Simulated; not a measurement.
**C_i (6-fold void) (−3) in a 54-atom cell of SiC (F-43m)**

Wanted: the geometry of C_i (6-fold void) at charge −3 in SiC (F-43m), and the states that it brings. We take a cell of 54 host atoms with 1 C put in.

Method: plane-wave PAW DFT, r2SCAN; relaxation and single points of a defect supercell at fixed charge in a uniform background.

## Step 1: Starting point

The cell holds 55 atoms: 27 Si and 28 C. Its edges and angles: a = 9.242 Å, b = 9.242 Å, c = 9.242 Å, α = 60.0°, β = 60.0°, γ = 60.0°. It derives from SiC (space group F-43m). Nearest the centre at fractional (0.208, 0.208, 0.708): C55 at 0.00 Å, C6 at 1.81 Å, Si23 at 1.81 Å, Si11 at 1.81 Å, C24 at 1.81 Å, C12 at 1.81 Å, Si29 at 1.81 Å, C10 at 2.83 Å. The cell carries charge −3.

Screening for the image-charge correction: ε∞ = 7.01, ε0 = 10.34, computed on the host (DFPT, PBEsol, on the LDA cell), and a cell off the functional's own equilibrium shifts the ionic part.

The cell's shortest repeat is 9.2 Å.

Spin is on, and the cell's moment is fixed at 1 μB.

## Step 2: Relaxing the atoms, r2SCAN

Random displacements of about 0.05 Å break the site symmetry at the start, so that the relaxation can reach a distorted minimum if there is one. Forces are taken on a 2×2×2 shifted mesh. The cell holds 3 electrons more than the neutral one, with a uniform background that keeps it neutral on the whole. The electron count is odd, so at least one spin is unpaired; this run locks the moment at 1 μB.

qm3_M1.relax/input.yaml

```yaml
crystal:
  lattice:
    - [0.0, 6.53484224, 6.53484224]
    - [6.53484224, 0.0, 6.53484224]
    - [6.53484224, 6.53484224, 0.0]
  atoms:
    - { symbol: Si, position: [0.0, 0.0, 0.0] }
    - { symbol: C, position: [0.08333333, 0.08333333, 0.08333333] }
    - { symbol: Si, position: [0.0, 0.0, 0.33333333] }
    - { symbol: C, position: [0.08333333, 0.08333333, 0.41666667] }
    - { symbol: Si, position: [0.0, 0.0, 0.66666667] }
    - { symbol: C, position: [0.08333333, 0.08333333, 0.75] }
    - { symbol: Si, position: [0.0, 0.33333333, 0.0] }
    - { symbol: C, position: [0.08333333, 0.41666667, 0.08333333] }
    - { symbol: Si, position: [0.0, 0.33333333, 0.33333333] }
    - { symbol: C, position: [0.08333333, 0.41666667, 0.41666667] }
    - { symbol: Si, position: [0.0, 0.33333333, 0.66666667] }
    - { symbol: C, position: [0.08333333, 0.41666667, 0.75] }
    - { symbol: Si, position: [0.0, 0.66666667, 0.0] }
    - { symbol: C, position: [0.08333333, 0.75, 0.08333333] }
    - { symbol: Si, position: [0.0, 0.66666667, 0.33333333] }
    - { symbol: C, position: [0.08333333, 0.75, 0.41666667] }
    - { symbol: Si, position: [0.0, 0.66666667, 0.66666667] }
    - { symbol: C, position: [0.08333333, 0.75, 0.75] }
    - { symbol: Si, position: [0.33333333, 0.0, 0.0] }
    - { symbol: C, position: [0.41666667, 0.08333333, 0.08333333] }
    - { symbol: Si, position: [0.33333333, 0.0, 0.33333333] }
    - { symbol: C, position: [0.41666667, 0.08333333, 0.41666667] }
    - { symbol: Si, position: [0.33333333, 0.0, 0.66666667] }
    - { symbol: C, position: [0.41666667, 0.08333333, 0.75] }
    - { symbol: Si, position: [0.33333333, 0.33333333, 0.0] }
    - { symbol: C, position: [0.41666667, 0.41666667, 0.08333333] }
    - { symbol: Si, position: [0.33333333, 0.33333333, 0.33333333] }
    - { symbol: C, position: [0.41666667, 0.41666667, 0.41666667] }
    - { symbol: Si, position: [0.33333333, 0.33333333, 0.66666667] }
    - { symbol: C, position: [0.41666667, 0.41666667, 0.75] }
    - { symbol: Si, position: [0.33333333, 0.66666667, 0.0] }
    - { symbol: C, position: [0.41666667, 0.75, 0.08333333] }
    - { symbol: Si, position: [0.33333333, 0.66666667, 0.33333333] }
    - { symbol: C, position: [0.41666667, 0.75, 0.41666667] }
    - { symbol: Si, position: [0.33333333, 0.66666667, 0.66666667] }
    - { symbol: C, position: [0.41666667, 0.75, 0.75] }
    - { symbol: Si, position: [0.66666667, 0.0, 0.0] }
    - { symbol: C, position: [0.75, 0.08333333, 0.08333333] }
    - { symbol: Si, position: [0.66666667, 0.0, 0.33333333] }
    - { symbol: C, position: [0.75, 0.08333333, 0.41666667] }
    - { symbol: Si, position: [0.66666667, 0.0, 0.66666667] }
    - { symbol: C, position: [0.75, 0.08333333, 0.75] }
    - { symbol: Si, position: [0.66666667, 0.33333333, 0.0] }
    - { symbol: C, position: [0.75, 0.41666667, 0.08333333] }
    - { symbol: Si, position: [0.66666667, 0.33333333, 0.33333333] }
    - { symbol: C, position: [0.75, 0.41666667, 0.41666667] }
    - { symbol: Si, position: [0.66666667, 0.33333333, 0.66666667] }
    - { symbol: C, position: [0.75, 0.41666667, 0.75] }
    - { symbol: Si, position: [0.66666667, 0.66666667, 0.0] }
    - { symbol: C, position: [0.75, 0.75, 0.08333333] }
    - { symbol: Si, position: [0.66666667, 0.66666667, 0.33333333] }
    - { symbol: C, position: [0.75, 0.75, 0.41666667] }
    - { symbol: Si, position: [0.66666667, 0.66666667, 0.66666667] }
    - { symbol: C, position: [0.75, 0.75, 0.75] }
    - { symbol: C, position: [0.208333, 0.208333, 0.708333] }
  host:
    repeats: [3, 3, 3]
    atoms:
      - { symbol: Si, position: [0.0, 0.0, 0.0] }
      - { symbol: C, position: [0.25, 0.25, 0.25] }
total_charge: -3
basis:
  ecutwfc: 500
  xc_grid: 2
hamiltonian:
  xc: r2scan
kpoints:
  mp_grid: { grid: [2, 2, 2], shift: [0.5, 0.5, 0.5] }
magnetization:
  spin_polarized: true
  initial_magnetization: 1
  spin_locking: { lock_magnetization: hard }
scf:
  occupations: { method: fixed }
  max_iter: 60
output:
  forces: true
  charged_corrections:
    epsilon: 7.01
    static_epsilon: 10.34
    defect_position: [0.208333, 0.208333, 0.708333]
relax:
  f_tol: 0.02
  max_steps: 80
  random_displacement: { amplitude: 0.05, seed: 6888 }
checkpoint:
  write: "../qm3_M1.relax.run"
  compress: false
  write_wavefunctions: true
  write_every: 100000
```

Started as:

```
> dft run input.yaml --threads 4 --pin off --max-ram 7536MiB --backend cpu --events-out ev --progress --plain --runs-dir out
```

Numbers of over 12 decimals in the logs are rounded to 6 here.

Log:

```text
[... repeated set-up lines and file paths are left out, and long positions are rounded to six places ...]
Warning: This run holds its total moment fixed (magnetization.spin_locking.lock_magnetization: hard) and mixes its density by anderson or broyden (scf.mixing.algorithm, typed or taken by auto). [...]
Engine: dft, aarch64-unknown-linux-gnu
Pseudopotentials: kind: paw
Pseudopotential: Si, paw, valence charge 4, recommended cutoff 500 eV (meta_gga), Si.paw
Pseudopotential: C, paw, valence charge 4, recommended cutoff 500 eV (meta_gga), C.paw
Functional definition: r2SCAN
  parameter k0 = 0.174
  parameter k1 = 0.065
  parameter a1 = 4.9479
  exchange = r2scan_x(k0 = k0, k1 = k1, a1 = a1)
  correlation = r2scan_c
Crystal: 55 atoms, lattice volume = 558.130 Å³
Basis set: ecut = 500 eV, 14163 PW (Γ), exchange–correlation on 144×144×144 points (8 copies of the dense FFT grid, shifted against one another)
Bands: 167, of which v1, the nominal top of the filled ones, is band 112 counted from 1 (111 counted from 0)
Symmetry: 1 space group operations
k-points: 4 of 8 (time reversal used)
Non-local potential: Si, projectors of the file, l = 0: 2, l = 1: 2, l = 2: 2
Non-local potential: C, projectors of the file, l = 0: 2, l = 1: 2, l = 2: 1
PAW form: soft (Blöchl's): semilocal exchange-correlation on the pseudo side does not see the compensation charge
PAW frozen core: Si, regenerated for the run's functional (the file was generated under x = pbe(κ = 0.804, μ = 0.219515), c = pbe(β = 0.066725))
PAW frozen core: C, regenerated for the run's functional (the file was generated under x = pbe(κ = 0.804, μ = 0.219515), c = pbe(β = 0.066725))
PAW one-centre angular grid: Si, 302 points (default); XC on 160 Gauss nodes
PAW one-centre angular grid: C, 302 points (default); XC on 239 of its mesh's 2573 points in the sphere
Initial density: superposition of atomic densities (chi_scale 0.1, normalization cell)
Starting moments: Σ|m| = 1 μB on 55 of 55 sites
Initial wavefunctions: pseudopotential atomic-orbital guess
Functional: x = r2scan, c = r2scan; τ floored in thin density (d = 2e-4 eV/Å³)
SCF iter   1: F=—  HF=-24299.736363 eV  |F-HF|=—  |Δ(HF+E_count)|=         —  Δρ=7.07e-2 (↑7.07e-2 ↓7.01e-2)  dr2=1.43e2  dr2_τ=4.08e0  dr2_m=7.76e-2  M=1.000 μB ∫|m|=1.000 μB  β_m=1.20  ethr=3.10e-3  ⟨swp⟩=5.0  Hψ=4648  notcnv=0  defer=424
preconditioner: auto → Resta (q_TF=auto, 2.341 Å⁻¹)  ε∞=4.0  [insulator: Δε(μ)=0.112 eV  Ē_g=13.652 eV  n_scr=112 (ndim 8)  ℏωp=23.5 eV  f_vac=0.000  ε∞_Penn≈4.0]
spin=Collinear: Resta preconditioning applied to the charge; magnetization (m = ρ↑ − ρ↓) channel mixes plain (no charge-response kernel on spin).
SCF iter   2: F=—  HF=-24275.970484 eV  |F-HF|=—  |Δ(HF+E_count)|=    2.38e1  Δρ=4.00e-2 (↑3.98e-2 ↓4.00e-2)  dr2=4.18e1  dr2_τ=3.71e-1  dr2_m=8.79e-3  M=1.000 μB ∫|m|=1.062 μB  β_m=1.20  ethr=3.10e-3  ⟨swp⟩=3.0  Hψ=2360  notcnv=0  defer=422  κ⁻¹=1.0e0(r=1)
SCF iter   3: F=—  HF=-24268.924395 eV  |F-HF|=—  |Δ(HF+E_count)|=    7.05e0  Δρ=1.80e-2 (↑1.80e-2 ↓1.80e-2)  dr2=6.40e0  dr2_τ=5.11e-2  dr2_m=1.80e-3  M=1.000 μB ∫|m|=1.110 μB  β_m=1.20  ethr=3.10e-3  ⟨swp⟩=2.8  Hψ=2242  notcnv=0  defer=423  κ⁻¹=1.4e-1(r=2)
SCF iter   4: F=—  HF=-24268.856300 eV  |F-HF|=—  |Δ(HF+E_count)|=   6.81e-2  Δρ=1.01e-2 (↑1.01e-2 ↓1.01e-2)  dr2=1.26e0  dr2_τ=7.44e-3  dr2_m=3.36e-4  M=1.000 μB ∫|m|=1.112 μB  β_m=1.20  ethr=2.87e-3  ⟨swp⟩=3.0  Hψ=1901  notcnv=0  defer=425  κ⁻¹=5.2e-3(r=3)
SCF iter   5: F=—  HF=-24269.054011 eV  |F-HF|=—  |Δ(HF+E_count)|=   1.98e-1  Δρ=4.31e-3 (↑4.29e-3 ↓4.31e-3)  dr2=2.37e-1  dr2_τ=1.86e-3  dr2_m=1.43e-4  M=1.000 μB ∫|m|=1.101 μB  β_m=1.20  ethr=5.65e-4  ⟨swp⟩=2.0  Hψ=1358  notcnv=0  defer=428  κ⁻¹=2.0e-3(r=4)
SCF iter   6: F=—  HF=-24269.104729 eV  |F-HF|=—  |Δ(HF+E_count)|=   5.07e-2  Δρ=7.54e-4 (↑7.54e-4 ↓7.27e-4)  dr2=9.19e-3  dr2_τ=6.77e-5  dr2_m=6.21e-5  M=1.000 μB ∫|m|=1.097 μB  β_m=1.20  ethr=1.06e-4  ⟨swp⟩=3.0  Hψ=1846  notcnv=0  defer=428  κ⁻¹=4.4e-5(r=5)
SCF iter   7: F=—  HF=-24269.104344 eV  |F-HF|=—  |Δ(HF+E_count)|=   3.84e-4  Δρ=4.06e-4 (↑4.06e-4 ↓3.91e-4)  dr2=2.41e-3  dr2_τ=2.19e-5  dr2_m=3.63e-5  M=1.000 μB ∫|m|=1.095 μB  β_m=1.20  ethr=4.12e-6  ⟨swp⟩=2.5  Hψ=1903  notcnv=0  defer=428  κ⁻¹=1.3e-5(r=6)
SCF iter   8: F=—  HF=-24269.104611 eV  |F-HF|=—  |Δ(HF+E_count)|=   2.66e-4  Δρ=2.36e-4 (↑2.36e-4 ↓2.32e-4)  dr2=7.54e-4  dr2_τ=5.22e-6  dr2_m=2.38e-6  M=1.000 μB ∫|m|=1.094 μB  β_m=1.20  ethr=1.08e-6  ⟨swp⟩=2.5  Hψ=1833  notcnv=0  defer=428  κ⁻¹=5.4e-6(r=7)
SCF iter   9: F=—  HF=-24269.104873 eV  |F-HF|=—  |Δ(HF+E_count)|=   2.63e-4  Δρ=7.27e-5 (↑7.22e-5 ↓7.27e-5)  dr2=8.57e-5  dr2_τ=7.22e-7  dr2_m=1.09e-6  M=1.000 μB ∫|m|=1.093 μB  β_m=1.20  ethr=3.38e-7  ⟨swp⟩=2.0  Hψ=1830  notcnv=0  defer=428  κ⁻¹=7.9e-7(r=8)
SCF iter  10: F=—  HF=-24269.104923 eV  |F-HF|=—  |Δ(HF+E_count)|=   4.97e-5  Δρ=2.45e-5 (↑2.45e-5 ↓2.40e-5)  dr2=1.09e-5  dr2_τ=7.77e-8  dr2_m=1.55e-7  M=1.000 μB ∫|m|=1.093 μB  β_m=1.20  ethr=3.84e-8  ⟨swp⟩=2.0  Hψ=1932  notcnv=0  defer=428  κ⁻¹=3.8e-7(r=8)
SCF iter  11: F=—  HF=-24269.104919 eV  |F-HF|=—  |Δ(HF+E_count)|=   4.25e-6  Δρ=1.37e-5 (↑1.37e-5 ↓1.32e-5)  dr2=3.10e-6  dr2_τ=1.62e-8  dr2_m=3.03e-8  M=1.000 μB ∫|m|=1.093 μB  β_m=1.20  ethr=4.48e-9  ⟨swp⟩=3.6  Hψ=3157  notcnv=0  κ⁻¹=5.1e-7(r=8)
SCF iter  12: F=-24269.104916 eV  HF=-24269.104916 eV  |F-HF|=9.45e-8  |Δ(HF+E_count)|=   2.66e-6  Δρ=5.41e-6 (↑5.19e-6 ↓5.41e-6)  dr2=4.29e-7  dr2_τ=2.81e-9  dr2_m=4.91e-9  M=1.000 μB ∫|m|=1.093 μB  ethr=1.39e-9  ⟨swp⟩=3.0  Hψ=3152  notcnv=0
SCF 1 converged in 12 iterations: F = -24269.104916 eV  dr2 = 4.29e-7
  greatest PAW one-centre occupation: 0.763 electrons in one spin orbital (limit 2), on the C atom at site 54 (counted from 0), in its partial waves of l = 0
relax step   1: F+E_penalty+E_count = -24269.10491588 eV  Δ(F+E_penalty+E_count) = +0.000e0 eV  max|allowed force component| = 3.995e0 eV/Å  Δτ_max = 0.0000 Å  (12 SCF iters, dr2 threshold 1.00e-5 eV, accepted)
[... the SCF cycles and remarks between the steps are left out from here to the last step ...]
relax step   2: F+E_penalty+E_count = -24270.73903087 eV  Δ(F+E_penalty+E_count) = -1.634e0 eV  max|allowed force component| = 2.556e0 eV/Å  Δτ_max = 0.0592 Å  (7 SCF iters, dr2 threshold 1.00e-4 eV, accepted)
relax step   3: F+E_penalty+E_count = -24272.54874661 eV  Δ(F+E_penalty+E_count) = -1.810e0 eV  max|allowed force component| = 3.336e0 eV/Å  Δτ_max = 0.2000 Å  (8 SCF iters, dr2 threshold 1.00e-4 eV, accepted)
[...]
SCF iter   2: F=—  HF=-24275.117436 eV  |F-HF|=—  |Δ(HF+E_count)|=   1.14e-4  Δρ=1.04e-4 (↑1.04e-4 ↓1.01e-4)  dr2=1.97e-4  dr2_τ=3.54e-7  dr2_m=5.97e-7  M=1.000 μB ∫|m|=1.162 μB  β_m=1.20  ethr=1.84e-7  ⟨swp⟩=2.0  Hψ=2292  notcnv=0  defer=413  κ⁻¹=1.0e0(r=1)
SCF iter   3: F=—  HF=-24275.117417 eV  |F-HF|=—  |Δ(HF+E_count)|=   1.90e-5  Δρ=5.82e-5 (↑5.76e-5 ↓5.82e-5)  dr2=6.00e-5  dr2_τ=1.44e-7  dr2_m=1.40e-7  M=1.000 μB ∫|m|=1.162 μB  β_m=1.20  ethr=8.83e-8  ⟨swp⟩=2.0  Hψ=1665  notcnv=0  defer=401  κ⁻¹=1.6e-1(r=2)
SCF iter   4: F=—  HF=-24275.117154 eV  |F-HF|=—  |Δ(HF+E_count)|=   2.63e-4  Δρ=1.79e-5 (↑1.79e-5 ↓1.66e-5)  dr2=5.31e-6  dr2_τ=2.51e-8  dr2_m=7.23e-8  M=1.000 μB ∫|m|=1.162 μB  β_m=1.20  ethr=2.69e-8  ⟨swp⟩=2.0  Hψ=1828  notcnv=0  defer=399  κ⁻¹=8.1e-3(r=3)
SCF iter   5: F=—  HF=-24275.117155 eV  |F-HF|=—  |Δ(HF+E_count)|=   1.30e-6  Δρ=8.98e-6 (↑8.39e-6 ↓8.98e-6)  dr2=1.23e-6  dr2_τ=6.15e-9  dr2_m=2.08e-8  M=1.000 μB ∫|m|=1.162 μB  β_m=1.20  ethr=2.38e-9  ⟨swp⟩=2.0  Hψ=1829  notcnv=0  defer=399  κ⁻¹=3.3e-3(r=4)
SCF iter   6: F=—  HF=-24275.117156 eV  |F-HF|=—  |Δ(HF+E_count)|=   6.63e-7  Δρ=4.97e-6 (↑4.40e-6 ↓4.97e-6)  dr2=3.33e-7  dr2_τ=1.48e-9  dr2_m=4.53e-9  M=1.000 μB ∫|m|=1.162 μB  β_m=1.20  ethr=5.51e-10  ⟨swp⟩=2.0  Hψ=1829  notcnv=0  defer=399  κ⁻¹=4.5e-4(r=5)
SCF iter   7: F=—  HF=-24275.117156 eV  |F-HF|=—  |Δ(HF+E_count)|=   2.07e-7  Δρ=2.28e-6 (↑2.28e-6 ↓2.11e-6)  dr2=7.94e-8  dr2_τ=4.34e-10  dr2_m=1.10e-9  M=1.000 μB ∫|m|=1.162 μB  β_m=1.20  ethr=4.48e-11  ⟨swp⟩=4.4  Hψ=3831  notcnv=0  κ⁻¹=1.5e-4(r=6)
SCF iter   8: F=-24275.117156 eV  HF=-24275.117156 eV  |F-HF|=7.98e-9  |Δ(HF+E_count)|=   6.38e-8  Δρ=7.71e-7 (↑7.09e-7 ↓7.71e-7)  dr2=8.56e-9  dr2_τ=4.14e-11  dr2_m=2.60e-10  M=1.000 μB ∫|m|=1.162 μB  ethr=3.56e-11  ⟨swp⟩=4.0  Hψ=3320  notcnv=0
SCF 12 converged in 8 iterations: F = -24275.117156 eV  dr2 = 8.56e-9
relax step  12: F+E_penalty+E_count = -24275.11715579 eV  Δ(F+E_penalty+E_count) = -1.950e-4 eV  max|allowed force component| = 6.244e-3 eV/Å  Δτ_max = 0.0051 Å  (8 SCF iters, accepted)
NSCF: frozen V_eff on 4 k-points
the band table was solved once a step of the walk had ended and its energy, with any forces and stress, was formed, with the checks that follow a solve (7533 applications of the Hamiltonian). They found nothing against the state; [...]
iter 1 solved again at ethr=3.85e-12 eV; its pass at ethr=3.10e-3 eV (dr2=8.58e-9 eV) is discarded
SCF iter   1: F=—  HF=-24275.117156 eV  |F-HF|=—  |Δ(HF+E_count)|=         —  Δρ=7.72e-7 (↑7.10e-7 ↓7.72e-7)  dr2=8.54e-9  dr2_τ=4.16e-11  dr2_m=2.60e-10  M=1.000 μB ∫|m|=1.162 μB  β_m=1.20  ethr=3.85e-12  ⟨swp⟩=1.9  Hψ=4489  notcnv=0
SCF iter   2: F=-24275.117156 eV  HF=-24275.117156 eV  |F-HF|=5.10e-9  |Δ(HF+E_count)|=   4.25e-9  Δρ=5.64e-7 (↑5.50e-7 ↓5.64e-7)  dr2=5.44e-9  dr2_τ=1.64e-11  dr2_m=1.88e-11  M=1.000 μB ∫|m|=1.162 μB  ethr=3.83e-12  ⟨swp⟩=3.0  Hψ=2276  notcnv=0
SCF 13 converged in 2 iterations: F = -24275.117156 eV  dr2 = 5.44e-9
NSCF: frozen V_eff on 4 k-points
the band table was solved once a step of the walk had ended and its energy, with any forces and stress, was formed, with the checks that follow a solve (4750 applications of the Hamiltonian). They found nothing against the state; [...]
SCF converged after 2 iterations
Stability not checked: this state was not tested for a lower state beside it, because the mixer in use, unlike msr1, does not test its closes by its own steps (another_mixer; see scf.mixing.algorithm and scf.lower_state_search)
Magnetization: 1.0000 μB (112.0000 up, 111.0000 down)
Absolute magnetization: 1.1634 μB (∫|ρ↑−ρ↓|, with the PAW one-centre terms)
Spin contamination: 0.0096 ħ² per cell (⟨S²⟩ above its minimum at these occupations)
Per-site moments (μB) at R_I (Å): [(-3.592331200361817e-5, 0.767414), (-0.00085284, 0.781237), (-0.000434045, 0.777196), [... 52 left out ...]
Free energy (F): -24275.117156 eV
Harris-Foulkes:  -24275.117156 eV  (|F-HF|=5.10e-9)
Internal energy: -24275.117156 eV  (E = F + TS)
E sigma→0 (E₀):  -24275.117156 eV
Fermi energy:    12.174387 (↑ 12.153537, ↓ 12.174387) eV
--- Per-component energies (eV) ---
  E_band       = 747.091792
  E_kinetic    = 3844.694816
  E_local      = -2930.011077  (includes V_loc(G=0)·N_el)
  E_nonlocal   = 1404.693886
  E_hartree    = 927.242291
  E_xc         = -2824.426648
  E_vxc        = -3327.093147  (∫ρ·V_xc dr)
  E_paw        = -16852.464010  (= ΣΔE_a)
  E_vpaw       = -257.344844  (= ΣTr[D̂ρ^β])
  E_aug_tail   = 0.000229  (compensation charges beyond the density's cutoff)
  E_vtau       = 157.667564  (kinetic-family band-sum trace: ∫τ·v_τ [+ j·A + Jᵃ·Aᵃ] dr)
  E_ewald      = -7842.089289
  E_core_change = -2.757355  (= ΣΔE_core)
  E_smearing   = -0.000000  (= −TS)
  E_closure    = -0.000000  (closes the sum)
  E_deformation_potential = -54.929208  (in the stress; not in F)
  Σ components = -24275.117156   (vs F -24275.117156, Δ=0.00e0)
--- Forces (eV/Å), atoms counted from 1 ---
  atom   1  Si    -0.00099221     0.00156992     0.00024232
  atom   2  C      0.00070516    -0.00020743     0.00028493
  [... 3 atoms left out ...]
  atom   6  C      0.00090459    -0.00003569    -0.00229171
  [... 3 atoms left out ...]
  atom  10  C     -0.00001823    -0.00067401    -0.00102502
  atom  11  Si    -0.00341179     0.00009404     0.00342070
  atom  12  C     -0.00317599     0.00056360    -0.00036495
  [... 9 atoms left out ...]
  atom  22  C     -0.00244267    -0.00083067     0.00137386
  atom  23  Si     0.00212504    -0.00420123     0.00138840
  atom  24  C      0.00201234    -0.00119925     0.00193041
  [... 2 atoms left out ...]
  atom  27  Si     0.00338275    -0.00050380    -0.00239366
  [... 1 atom left out ...]
  atom  29  Si    -0.00273352     0.00621980    -0.00243540
  [... 25 atoms left out ...]
  atom  55  C     -0.00051763    -0.00298052     0.00097775
  max |Σ_I F_I| component: 1.02e-2 eV/Å
--- Charged-cell corrections in eV (Makov–Payne, q = -3.000 e, ε = 10.340) ---
  F (periodic)     = -24275.117156  (uncorrected; the corrections below are reported, never added to it)
  E_corr1          = +2.198391  (monopole, q²α_M/2εL)
  F Makov-Payne    = -24272.918765  (F + E_corr1; no measured alignment; for a localised charge, not one spread in a band: unchecked)
  no potential alignment in this run, which stands beside a crystal: run the host's input off dft write-host-input, and read the two finished runs by dft place-levels (neither reads a slab, a wire or a sheet, whose cell leaves a vacuum)
--- Band table (eV; the first three rows and the last of 8) ---
  k-point 0 ↑: bands = ["-6.9449", "-6.0567", "-5.4483", "-4.9781", [... 159 left out ...] "18.4627", "18.6306", "18.6619", "18.7156"]
  k-point 1 ↑: bands = ["-6.7137", "-6.1663", "-5.7938", "-5.4634", [... 159 left out ...] "18.2333", "18.3171", "18.3717", "18.3975"]
  [... further k-points left out ...]
--- Relaxed structure (12 steps of the walk, 12 accepted, 0 SCFs on fresh bases) ---
  F+E_penalty+E_count = -24275.11715579 eV   max|allowed force component| = 6.244e-3 eV/Å
  atoms:
    - { symbol: Si, position: [-0.001063, -0.001187, -0.000589] }
    - { symbol: C, position: [0.083907, 0.083995, 0.080230] }
    [... 3 atoms left out ...]
    - { symbol: C, position: [0.076894, 0.079556, 0.752941] }
    [... 3 atoms left out ...]
    - { symbol: C, position: [0.083333, 0.414866, 0.419189] }
    - { symbol: Si, position: [0.001263, 0.330821, 0.669924] }
    - { symbol: C, position: [0.064791, 0.433965, 0.752502] }
    [... 9 atoms left out ...]
    - { symbol: C, position: [0.417089, 0.079548, 0.412765] }
    - { symbol: Si, position: [0.329369, -0.000722, 0.665234] }
    - { symbol: C, position: [0.440468, 0.018142, 0.776312] }
    [... 2 atoms left out ...]
    - { symbol: Si, position: [0.334062, 0.330808, 0.337138] }
    [... 1 atom left out ...]
    - { symbol: Si, position: [0.309815, 0.390678, 0.645655] }
    [... 25 atoms left out ...]
    - { symbol: C, position: [0.342340, 0.181762, 0.678262] }
```

Wall time 9.5 min (4 threads of Arm Neoverse V2, shared host); peak memory 3.3 GiB.

Relaxation path:

| step | energy less that of the first step (eV) | largest force component (eV/Å) |
| --- | --- | --- |
| 1 | 0.0000 | 3.9950 |
| 2 | -1.6341 | 2.5556 |
| 3 | -3.4438 | 3.3360 |
| 4 | -4.1749 | 1.5783 |
| 5 | -4.7572 | 1.3021 |
| 6 | -5.5178 | 1.0612 |
| 7 | -5.5840 | 2.1518 |
| 8 | -5.9190 | 1.5322 |
| 9 | -5.9970 | 0.3490 |
| 10 | -6.0107 | 0.0950 |
| 11 | -6.0120 | 0.0254 |
| 12 | -6.0122 | 0.0062 |

The atoms that moved most (Å, from the sites as typed, ahead of the random displacement, the mean shift of all atoms taken out):

| atom | dx | dy | dz | length |
| --- | --- | --- | --- | --- |
| C55 | -0.364 | 0.679 | 0.705 | 1.044 |
| C24 | -0.248 | 0.327 | -0.268 | 0.490 |
| Si29 | 0.243 | -0.291 | 0.224 | 0.440 |
| C12 | 0.135 | -0.105 | -0.006 | 0.171 |
| C28 | 0.014 | -0.105 | 0.115 | 0.157 |
| Si19 | -0.016 | 0.067 | -0.064 | 0.094 |
| Si41 | -0.044 | 0.067 | -0.036 | 0.088 |
| C36 | -0.034 | -0.033 | -0.054 | 0.072 |

The largest force component ends at 0.0062 eV/Å, within the tolerance of 0.02 eV/Å. The energy fell by 6.01 eV, counted from the randomly displaced start.

Neighbours of C55 at the end:

| atom | distance (Å) |
| --- | --- |
| C24 | 1.418 |
| Si29 | 1.684 |
| Si23 | 1.815 |
| C12 | 2.519 |
| C28 | 2.519 |
| Si19 | 2.641 |
| Si41 | 2.641 |
| C6 | 2.713 |
| C22 | 2.713 |
| Si11 | 2.763 |
| Si27 | 2.763 |

Among the bonds that opened: C24–Si29 1.89 to 2.81 Å.

Among the atoms that came to bonding distance: C24–C55 1.42 Å (from 1.81).

(Part 1 of 2 ends here.)

[Logs are printed without paths, hosts, clocks, repeated set-up lines and the standing remarks that a program may print on its own settings, such as how far it seeks lower states.]

[Hosts, paths, dates, database ids (printed as entryN), source tags and the programs' standing remarks are cut or masked in the printed files.]

[A defect's name tells the site on which it was built; relaxed atoms can leave that site.]

[For some hosts the program warned that the k-mesh of the response run may be too coarse for force constants and the static dielectric constant; such warnings are not shown here.]
